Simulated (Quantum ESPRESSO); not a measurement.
## Strain and the band edges of KCuCl2 (invented, CuAu-ordered zincblende type)

Aim: how do the band edges of KCuCl2 (invented, CuAu-ordered zincblende type) move and split under small strains? The cell was relaxed beforehand at this level; its volume lies 11.9 % under that of the starting entry.

Method: DFT PBEsol, scalar-relativistic, plane waves, GBRV ultrasoft pseudopotentials, in Quantum ESPRESSO 7.5.

Report form: the programs' logs are mostly left out.

### 1. The starting structure

The structure is tetragonal, space group P-4m2 (No. 115). The conventional cell has a = 4.175 Å, b = 4.175 Å, c = 6.209 Å, α = 90.00°, β = 90.00°, γ = 90.00°. K has 4 Cl at 2.93 Å nearest. Cu has 4 Cl at 2.33 Å nearest. Nearest to Cl lie 2 Cu at 2.33 Å and 2 K at 2.93 Å. Farther neighbours and most contacts between anions are not listed.

Coordinates:

```cif
data_structure
_symmetry_space_group_name_H-M 'P-4m2'
_symmetry_Int_Tables_number 115
_cell_length_a 4.1751
_cell_length_b 4.1751
_cell_length_c 6.2095
_cell_angle_alpha 90.000
_cell_angle_beta 90.000
_cell_angle_gamma 90.000
_cell_volume 108.24
loop_
_atom_site_label
_atom_site_type_symbol
_atom_site_symmetry_multiplicity
_atom_site_Wyckoff_symbol
_atom_site_fract_x
_atom_site_fract_y
_atom_site_fract_z
_atom_site_occupancy
K1 K 1 a 0.00000 0.00000 0.00000 1
Cu1 Cu 1 c 0.50000 0.50000 0.50000 1
Cl1 Cl 2 g 0.00000 0.50000 0.33161 1
```

### 2. Ground state

The self-consistent density of the unstrained cell, on which its band runs build.

scf.in reads:

```
&control
   calculation = 'scf'
   prefix = 'x'
   outdir = './tmp'
   pseudo_dir = './pseudo'
   tprnfor = .true.
   tstress = .true.
/
&system
   ibrav = 0
   nat = 4
   ntyp = 3
   ecutwfc = 45.0
   ecutrho = 270.0
   occupations = 'fixed'
   nbnd = 23
/
&electrons
   conv_thr = 1.0d-12
   mixing_beta = 0.7
   electron_maxstep = 100
/
ATOMIC_SPECIES
 K      39.0983  K.upf
 Cu     63.5460  Cu.upf
 Cl     35.4500  Cl.upf
CELL_PARAMETERS angstrom
     4.175127744    0.000000000    0.000000000
     0.000000000    4.175127744    0.000000000
     0.000000000    0.000000000    6.209476945
ATOMIC_POSITIONS crystal
 K      0.000000000   0.000000000   0.000000000
 Cu     0.500000000   0.500000000   0.500000000
 Cl     0.000000000   0.500000000   0.331610212
 Cl     0.500000000   0.000000000   0.668389788
K_POINTS automatic
 6 6 4 0 0 0
```

Launch:

```
$ OMP_NUM_THREADS=1 mpirun -n 4 pw.x -nk 4 -in scf.in > scf.out
```

It took 29 s on 4 MPI ranks of Arm Neoverse V2, shared host; peak memory 0.13 GiB.

This step gave:

| Item | Value |
| --- | --- |
| free energy | -7172.2264 eV |
| energy per atom | -1793.0566 eV |
| volume per atom | 27.06 Å³ |
| pressure | -0.03267 GPa |
| gap on the ground-state mesh | 1.333 eV |

At this level the gap is 1.33 eV on the k-mesh of the self-consistent run, which can miss the band edges.

### 3. Curvature at the band edges

The curvature is taken from levels at small steps around each extremum, in 13 directions and at two step lengths.

bands.in reads:

```
&control
  verbosity = 'high'
   calculation = 'bands'
   prefix = 'x'
   outdir = './tmp'
   pseudo_dir = './pseudo'
/
&system
  nbnd = 31
   ibrav = 0
   nat = 4
   ntyp = 3
   ecutwfc = 45.0
   ecutrho = 270.0
   occupations = 'fixed'
/
&electrons
  diago_full_acc = .true.
  diago_thr_init = 1.0d-9
   conv_thr = 1.0d-12
   mixing_beta = 0.7
   electron_maxstep = 100
/
ATOMIC_SPECIES
 K      39.0983  K.upf
 Cu     63.5460  Cu.upf
 Cl     35.4500  Cl.upf
CELL_PARAMETERS angstrom
     4.175127744    0.000000000    0.000000000
     0.000000000    4.175127744    0.000000000
     0.000000000    0.000000000    6.209476945
ATOMIC_POSITIONS crystal
 K      0.000000000   0.000000000   0.000000000
 Cu     0.500000000   0.500000000   0.500000000
 Cl     0.000000000   0.500000000   0.331610212
 Cl     0.500000000   0.000000000   0.668389788
K_POINTS crystal
 159
   0.000000000  0.000000000  0.000000000 1
   0.005315938  0.000000000  0.000000000 1
   0.000000000  0.005315938  0.000000000 1
   0.000000000  0.000000000  0.007906152 1
   0.003758936  0.003758936  0.000000000 1
   0.003758936 -0.003758936  0.000000000 1
   0.003758936  0.000000000  0.005590493 1
   0.003758936  0.000000000 -0.005590493 1
      [... 151 more points cut here ...]
```

Launch:

```
$ OMP_NUM_THREADS=1 mpirun -n 4 pw.x -nk 4 -in bands.in > bands.out
```

It took 1.7 min on 4 MPI ranks; peak memory 0.1 GiB; 6.9 min of CPU time.

Numbers from this step:

```
gap                             : 1.308 eV
least direct gap at the extrema : 1.368 eV
```

Principal masses from central differences at 0.008 and 0.03 1/Å; none where several bands meet, where no mass tensor could be fitted or where the gap at the point is too small for a parabola; 0.04 and 0.08 1/Å away from Γ, extrapolated to zero step, since the plane-wave count jumps with k. Band extrema:

| band | point | k1 | k2 | k3 | valleys in the zone | degeneracy | E - E_VBM (eV) | direct gap there (eV) | m1 (m_e) | m2 (m_e) | m3 (m_e) | DOS mass of one valley (m_e) | conductivity mass (m_e) | non-parabolicity (1/eV) |
| --- | --- | --- | --- | --- | --- | --- | --- | --- | --- | --- | --- | --- | --- | --- |
| conduction | Γ | 0 | 0 | 0 | 1 | 1 | 1.308 | 1.368 | 0.39 | 0.39 | 0.439 | 0.406 | 0.405 | - |
| valence | Γ-M 0.20 | 0.1018 | 0.1018 | 0 | 4 | 1 | 0 | 1.719 | 2 | 2.98 | 13.6 | 4.33 | 3.3 | - |
| valence | (0.12,0.12,-0.5) | 0.1247 | 0.1247 | -0.5 | 4 | 1 | -0.0065 | 3.091 | 1.63 | 5.04 | 54.2 | 7.64 | 3.62 | - |

The refined gap is 1.308 eV, 25 meV under the value on the ground-state mesh, which misses an extremum.

### 4. Ground state of the strained cell: uniform, +1 %

Uniform scaling of the cell gives the volume potentials and the stiffness against it.

The cell differs from the one that the last finished run ended in (a 4.175 → 4.217 Å, b 4.175 → 4.217 Å, c 6.209 → 6.272 Å).

relax.in reads:

```
&control
   calculation = 'relax'
   prefix = 'x'
   outdir = './tmp'
   pseudo_dir = './pseudo'
   tprnfor = .true.
   tstress = .true.
   forc_conv_thr = 1.5d-04
   etot_conv_thr = 1.0d-06
   nstep = 40
/
&system
   ibrav = 0
   nat = 4
   ntyp = 3
   ecutwfc = 45.0
   ecutrho = 270.0
   occupations = 'fixed'
   nbnd = 23
/
&electrons
   conv_thr = 1.0d-10
   mixing_beta = 0.7
   electron_maxstep = 100
/
&ions
/
ATOMIC_SPECIES
 K      39.0983  K.upf
 Cu     63.5460  Cu.upf
 Cl     35.4500  Cl.upf
CELL_PARAMETERS angstrom
     4.216879021    0.000000000    0.000000000
     0.000000000    4.216879021    0.000000000
     0.000000000    0.000000000    6.271571714
ATOMIC_POSITIONS crystal
 K      0.000000000   0.000000000   0.000000000
 Cu     0.500000000   0.500000000   0.500000000
 Cl     0.000000000   0.500000000   0.331610212
 Cl     0.500000000   0.000000000   0.668389788
K_POINTS automatic
 6 6 4 0 0 0
```

Launch:

```
$ OMP_NUM_THREADS=1 mpirun -n 4 pw.x -nk 4 -in relax.in > relax.out
```

Elapsed: 1.9 min, on 4 MPI ranks; peak memory 0.15 GiB.

The steps of the relaxation:

| step | energy less that of the first step (eV) | largest force (eV/Å) |
| --- | --- | --- |
| 1 | 0.0000 | 0.0407 |
| 2 | -0.0001 | 0.0366 |
| 3 | -0.0001 | 0.0322 |
| 4 | -0.0002 | 0.0255 |
| 5 | -0.0003 | 0.0156 |
| 6 | -0.0003 | 0.0008 |
| 7 | -0.0003 | 0.0000 |

From the first step to the last the energy fell by 0.000 eV, and the largest move was 0.008 Å (Cl3 and 1 other atom alike).

### 5. Strained cell: uniform, +1 %

The levels at the band extrema in this cell.

bands.in reads:

```
&control
  verbosity = 'high'
   calculation = 'bands'
   prefix = 'x'
   outdir = './tmp'
   pseudo_dir = './pseudo'
/
&system
  nbnd = 28
   ibrav = 0
   nat = 4
   ntyp = 3
   ecutwfc = 45.0
   ecutrho = 270.0
   occupations = 'fixed'
/
&electrons
  diago_full_acc = .true.
  diago_thr_init = 1.0d-9
   conv_thr = 1.0d-10
   mixing_beta = 0.7
   electron_maxstep = 100
/
ATOMIC_SPECIES
 K      39.0983  K.upf
 Cu     63.5460  Cu.upf
 Cl     35.4500  Cl.upf
CELL_PARAMETERS angstrom
     4.216879021    0.000000000    0.000000000
     0.000000000    4.216879021    0.000000000
     0.000000000    0.000000000    6.271571714
ATOMIC_POSITIONS crystal
 K      0.000000000   0.000000000   0.000000000
 Cu     0.500000000   0.500000000   0.500000000
 Cl     0.000000000   0.500000000   0.332964252
 Cl     0.500000000   0.000000000   0.667035748
K_POINTS crystal
 3
   0.000000000  0.000000000  0.000000000 1
  -0.101839801 -0.101819429  0.000000000 1
  -0.101839801  0.101819429  0.000000000 1
```

Launch:

```
$ OMP_NUM_THREADS=1 mpirun -n 4 pw.x -nk 4 -in bands.in > bands.out
```

Elapsed: 4.1 s, on 4 MPI ranks; peak memory 0.15 GiB; 16 s of CPU time.

From the highest filled level of the list; bands 1 to 21 are filled. Levels at the listed points:

| k1 | k2 | k3 | band 19 (eV) | band 20 (eV) | band 21 (eV) | band 22 (eV) | band 23 (eV) | band 24 (eV) |
| --- | --- | --- | --- | --- | --- | --- | --- | --- |
| 0 | 0 | 0 | -0.153 | -0.153 | -0.0649 | 1.255 | 3.275 | 4.963 |
| -0.1018 | -0.1018 | 0 | -0.3564 | -0.2672 | 0 | 1.657 | 3.558 | 5.08 |
| -0.1018 | 0.1018 | 0 | -0.3564 | -0.2672 | 0 | 1.657 | 3.558 | 5.08 |

### 6. Ground state of the strained cell: uniform, -1 %

The same strain reversed: the difference of the two runs gives the linear term.

The cell differs from the one that the last finished run ended in (a 4.217 → 4.133 Å, b 4.217 → 4.133 Å, c 6.272 → 6.147 Å).

Edit relax.in of step 4 so:

```diff
@@ -32,5 +32,5 @@
 CELL_PARAMETERS angstrom
-     4.216879021    0.000000000    0.000000000
-     0.000000000    4.216879021    0.000000000
-     0.000000000    0.000000000    6.271571714
+     4.133376467    0.000000000    0.000000000
+     0.000000000    4.133376467    0.000000000
+     0.000000000    0.000000000    6.147382176
 ATOMIC_POSITIONS crystal
```

Launch:

```
$ OMP_NUM_THREADS=1 mpirun -n 4 pw.x -nk 4 -in relax.in > relax.out
```

Elapsed: 1.8 min, on 4 MPI ranks; peak memory 0.15 GiB; 7 min of CPU time.

The steps of the relaxation:

| step | energy less that of the first step (eV) | largest force (eV/Å) |
| --- | --- | --- |
| 1 | 0.0000 | 0.0477 |
| 2 | -0.0001 | 0.0421 |
| 3 | -0.0002 | 0.0358 |
| 4 | -0.0003 | 0.0265 |
| 5 | -0.0004 | 0.0125 |
| 6 | -0.0004 | 0.0001 |
| 7 | -0.0004 | 0.0001 |

The relaxed structure:

```
CELL_PARAMETERS angstrom
4.13338 0.00000 0.00000
0.00000 4.13338 0.00000
0.00000 0.00000 6.14738
ATOMIC_POSITIONS crystal
K 0.00000 0.00000 0.00000
Cu 0.50000 0.50000 0.50000
Cl 0.00000 0.50000 0.33026
Cl 0.50000 0.00000 0.66974
```

From the first step to the last the energy fell by 0.000 eV, and the largest move was 0.008 Å (Cl4 and 1 other atom alike).

### 7. Strained cell: uniform, -1 %

Edit bands.in of step 5 so:

```diff
@@ -28,5 +28,5 @@
 CELL_PARAMETERS angstrom
-     4.216879021    0.000000000    0.000000000
-     0.000000000    4.216879021    0.000000000
-     0.000000000    0.000000000    6.271571714
+     4.133376467    0.000000000    0.000000000
+     0.000000000    4.133376467    0.000000000
+     0.000000000    0.000000000    6.147382176
 ATOMIC_POSITIONS crystal
@@ -34,4 +34,4 @@
  Cu     0.500000000   0.500000000   0.500000000
- Cl     0.000000000   0.500000000   0.332964252
- Cl     0.500000000   0.000000000   0.667035748
+ Cl     0.000000000   0.500000000   0.330260477
+ Cl     0.500000000   0.000000000   0.669739523
 K_POINTS crystal
```

Launch:

```
$ OMP_NUM_THREADS=1 mpirun -n 4 pw.x -nk 4 -in bands.in > bands.out
```

Elapsed: 3.4 s, on 4 MPI ranks; peak memory 0.15 GiB.

From the highest filled level of the list; bands 1 to 21 are filled. Levels at the listed points:

| k1 | k2 | k3 | band 19 (eV) | band 20 (eV) | band 21 (eV) | band 22 (eV) | band 23 (eV) | band 24 (eV) |
| --- | --- | --- | --- | --- | --- | --- | --- | --- |
| 0 | 0 | 0 | -0.1496 | -0.1496 | -0.0557 | 1.364 | 3.212 | 5.032 |
| -0.1018 | -0.1018 | 0 | -0.3689 | -0.2718 | 0 | 1.785 | 3.529 | 5.323 |
| -0.1018 | 0.1018 | 0 | -0.3689 | -0.2718 | 0 | 1.785 | 3.529 | 5.323 |

### 8. Ground state of the strained cell: along x, +1 %

A stretch along x gives the potentials and stresses for that axis.

The cell differs from the one that the last finished run ended in (a 4.133 → 4.217 Å, b 4.133 → 4.175 Å, c 6.147 → 6.209 Å).

Edit relax.in of step 6 so:

```diff
@@ -32,5 +32,5 @@
 CELL_PARAMETERS angstrom
-     4.133376467    0.000000000    0.000000000
-     0.000000000    4.133376467    0.000000000
-     0.000000000    0.000000000    6.147382176
+     4.216879021    0.000000000    0.000000000
+     0.000000000    4.175127744    0.000000000
+     0.000000000    0.000000000    6.209476945
 ATOMIC_POSITIONS crystal
```

Launch:

```
$ OMP_NUM_THREADS=1 mpirun -n 4 pw.x -nk 4 -in relax.in > relax.out
```

Wall time 2.6 min (4 MPI ranks); peak memory 0.15 GiB; 10 min of CPU time.

The steps of the relaxation:

| step | energy less that of the first step (eV) | largest force (eV/Å) |
| --- | --- | --- |
| 1 | 0.0000 | 0.0461 |
| 2 | -0.0001 | 0.0415 |
| 3 | -0.0001 | 0.0365 |
| 4 | -0.0002 | 0.0291 |
| 5 | -0.0003 | 0.0179 |
| 6 | -0.0003 | 0.0035 |
| 7 | -0.0003 | 0.0032 |

From the first step to the last the energy fell by 0.000 eV, and the largest move was 0.010 Å (Cl3).

### 9. Strained cell: along x, +1 %

Edit bands.in of step 7 so:

```diff
@@ -28,10 +28,10 @@
 CELL_PARAMETERS angstrom
-     4.133376467    0.000000000    0.000000000
-     0.000000000    4.133376467    0.000000000
-     0.000000000    0.000000000    6.147382176
+     4.216879021    0.000000000    0.000000000
+     0.000000000    4.175127744    0.000000000
+     0.000000000    0.000000000    6.209476945
 ATOMIC_POSITIONS crystal
- K      0.000000000   0.000000000   0.000000000
- Cu     0.500000000   0.500000000   0.500000000
- Cl     0.000000000   0.500000000   0.330260477
- Cl     0.500000000   0.000000000   0.669739523
+ K      0.000000000   0.000000000  -0.000992776
+ Cu     0.500000000   0.500000000   0.499618800
+ Cl     0.000000000   0.500000000   0.333178747
+ Cl     0.500000000   0.000000000   0.668195229
 K_POINTS crystal
```

Launch:

```
$ OMP_NUM_THREADS=1 mpirun -n 4 pw.x -nk 4 -in bands.in > bands.out
```

It took 3.9 s on 4 MPI ranks; peak memory 0.15 GiB; 15 s of CPU time.

From the highest filled level of the list; bands 1 to 21 are filled. Levels at the listed points:

| k1 | k2 | k3 | band 19 (eV) | band 20 (eV) | band 21 (eV) | band 22 (eV) | band 23 (eV) | band 24 (eV) |
| --- | --- | --- | --- | --- | --- | --- | --- | --- |
| 0 | 0 | 0 | -0.1699 | -0.1486 | -0.0661 | 1.291 | 3.259 | 4.987 |
| -0.1018 | -0.1018 | 0 | -0.3706 | -0.2756 | 0 | 1.698 | 3.549 | 5.178 |
| -0.1018 | 0.1018 | 0 | -0.3706 | -0.2756 | 0 | 1.698 | 3.549 | 5.178 |

### 10. Ground state of the strained cell: along x, -1 %

The cell differs from the one that the last finished run ended in (a 4.217 → 4.133 Å).

Edit relax.in of step 8 so:

```diff
@@ -32,3 +32,3 @@
 CELL_PARAMETERS angstrom
-     4.216879021    0.000000000    0.000000000
+     4.133376467    0.000000000    0.000000000
      0.000000000    4.175127744    0.000000000
```

Launch:

```
$ OMP_NUM_THREADS=1 mpirun -n 4 pw.x -nk 4 -in relax.in > relax.out
```

The job ended after 3.6 min (4 MPI ranks; peak memory 0.15 GiB; 15 min of CPU time).

The steps of the relaxation:

| step | energy less that of the first step (eV) | largest force (eV/Å) |
| --- | --- | --- |
| 1 | 0.0000 | 0.0531 |
| 2 | -0.0001 | 0.0474 |
| 3 | -0.0002 | 0.0414 |
| 4 | -0.0003 | 0.0323 |
| 5 | -0.0004 | 0.0186 |
| 6 | -0.0004 | 0.0048 |
| 7 | -0.0004 | 0.0045 |
| 8 | -0.0004 | 0.0043 |
| 9 | -0.0004 | 0.0039 |
| 10 | -0.0004 | 0.0033 |

The atoms that moved most (Å):

| atom | dx | dy | dz | length |
| --- | --- | --- | --- | --- |
| Cl3 | 0.000 | 0.000 | -0.011 | 0.011 |
| K1 | 0.000 | 0.000 | 0.006 | 0.006 |

The relaxed structure:

```cif
data_structure
_symmetry_space_group_name_H-M 'P 1'
_symmetry_Int_Tables_number 1
_cell_length_a 4.1334
_cell_length_b 4.1751
_cell_length_c 6.2095
_cell_angle_alpha 90.000
_cell_angle_beta 90.000
_cell_angle_gamma 90.000
_cell_volume 107.16
loop_
_atom_site_label
_atom_site_type_symbol
_atom_site_fract_x
_atom_site_fract_y
_atom_site_fract_z
_atom_site_occupancy
K1 K 0.00000 0.00000 0.00097 1
Cu2 Cu 0.50000 0.50000 0.50067 1
Cl3 Cl 0.00000 0.50000 0.32990 1
Cl4 Cl 0.50000 0.00000 0.66846 1
```

First to last step the energy falls by 0.000 eV; the largest move, 0.011 Å, is that of Cl3.

### 11. Strained cell: along x, -1 %

Edit bands.in of step 9 so:

```diff
@@ -28,3 +28,3 @@
 CELL_PARAMETERS angstrom
-     4.216879021    0.000000000    0.000000000
+     4.133376467    0.000000000    0.000000000
      0.000000000    4.175127744    0.000000000
@@ -32,6 +32,6 @@
 ATOMIC_POSITIONS crystal
- K      0.000000000   0.000000000  -0.000992776
- Cu     0.500000000   0.500000000   0.499618800
- Cl     0.000000000   0.500000000   0.333178747
- Cl     0.500000000   0.000000000   0.668195229
+ K      0.000000000   0.000000000   0.000967088
+ Cu     0.500000000   0.500000000   0.500667792
+ Cl     0.000000000   0.500000000   0.329900629
+ Cl     0.500000000   0.000000000   0.668464490
 K_POINTS crystal
```

Launch:

```
$ OMP_NUM_THREADS=1 mpirun -n 4 pw.x -nk 4 -in bands.in > bands.out
```

Wall time 3.7 s (4 MPI ranks); peak memory 0.15 GiB.

From the highest filled level of the list; bands 1 to 21 are filled. Levels at the listed points:

| k1 | k2 | k3 | band 19 (eV) | band 20 (eV) | band 21 (eV) | band 22 (eV) | band 23 (eV) | band 24 (eV) |
| --- | --- | --- | --- | --- | --- | --- | --- | --- |
| 0 | 0 | 0 | -0.1534 | -0.1313 | -0.0548 | 1.325 | 3.231 | 5.034 |
| -0.1018 | -0.1018 | 0 | -0.3561 | -0.2596 | 0 | 1.741 | 3.54 | 5.275 |
| -0.1018 | 0.1018 | 0 | -0.3561 | -0.2596 | 0 | 1.741 | 3.54 | 5.275 |

### 12. Ground state of the strained cell: along z, +1 %

A stretch along z gives the potentials and stresses for that axis.

The cell differs from the one that the last finished run ended in (a 4.133 → 4.175 Å, c 6.209 → 6.272 Å).

Edit relax.in of step 10 so:

```diff
@@ -32,5 +32,5 @@
 CELL_PARAMETERS angstrom
-     4.133376467    0.000000000    0.000000000
+     4.175127744    0.000000000    0.000000000
      0.000000000    4.175127744    0.000000000
-     0.000000000    0.000000000    6.209476945
+     0.000000000    0.000000000    6.271571714
 ATOMIC_POSITIONS crystal
```

Launch:

```
$ OMP_NUM_THREADS=1 mpirun -n 4 pw.x -nk 4 -in relax.in > relax.out
```

It took 96 s on 4 MPI ranks; peak memory 0.15 GiB; 6.4 min of CPU time.

### 13. Strained cell: along z, +1 %

Edit bands.in of step 11 so:

```diff
@@ -28,10 +28,10 @@
 CELL_PARAMETERS angstrom
-     4.133376467    0.000000000    0.000000000
+     4.175127744    0.000000000    0.000000000
      0.000000000    4.175127744    0.000000000
-     0.000000000    0.000000000    6.209476945
+     0.000000000    0.000000000    6.271571714
 ATOMIC_POSITIONS crystal
- K      0.000000000   0.000000000   0.000967088
- Cu     0.500000000   0.500000000   0.500667792
- Cl     0.000000000   0.500000000   0.329900629
- Cl     0.500000000   0.000000000   0.668464490
+ K      0.000000000   0.000000000   0.000000000
+ Cu     0.500000000   0.500000000   0.500000000
+ Cl     0.000000000   0.500000000   0.331259643
+ Cl     0.500000000   0.000000000   0.668740357
 K_POINTS crystal
```

Launch:

```
$ OMP_NUM_THREADS=1 mpirun -n 4 pw.x -nk 4 -in bands.in > bands.out
```

Wall time 3.8 s (4 MPI ranks); peak memory 0.15 GiB; 15 s of CPU time.

(Continued in part 2 of 2.)

[Launcher and loader lines and one remark on files are left out of these logs.]

[Logs are printed without paths, hosts, clocks, repeated set-up lines and the standing remarks that a program may print on its own settings, such as how far it seeks lower states.]

[Hosts, paths, dates, database ids (printed as entryN), source tags and the programs' standing remarks are cut or masked in the printed files.]
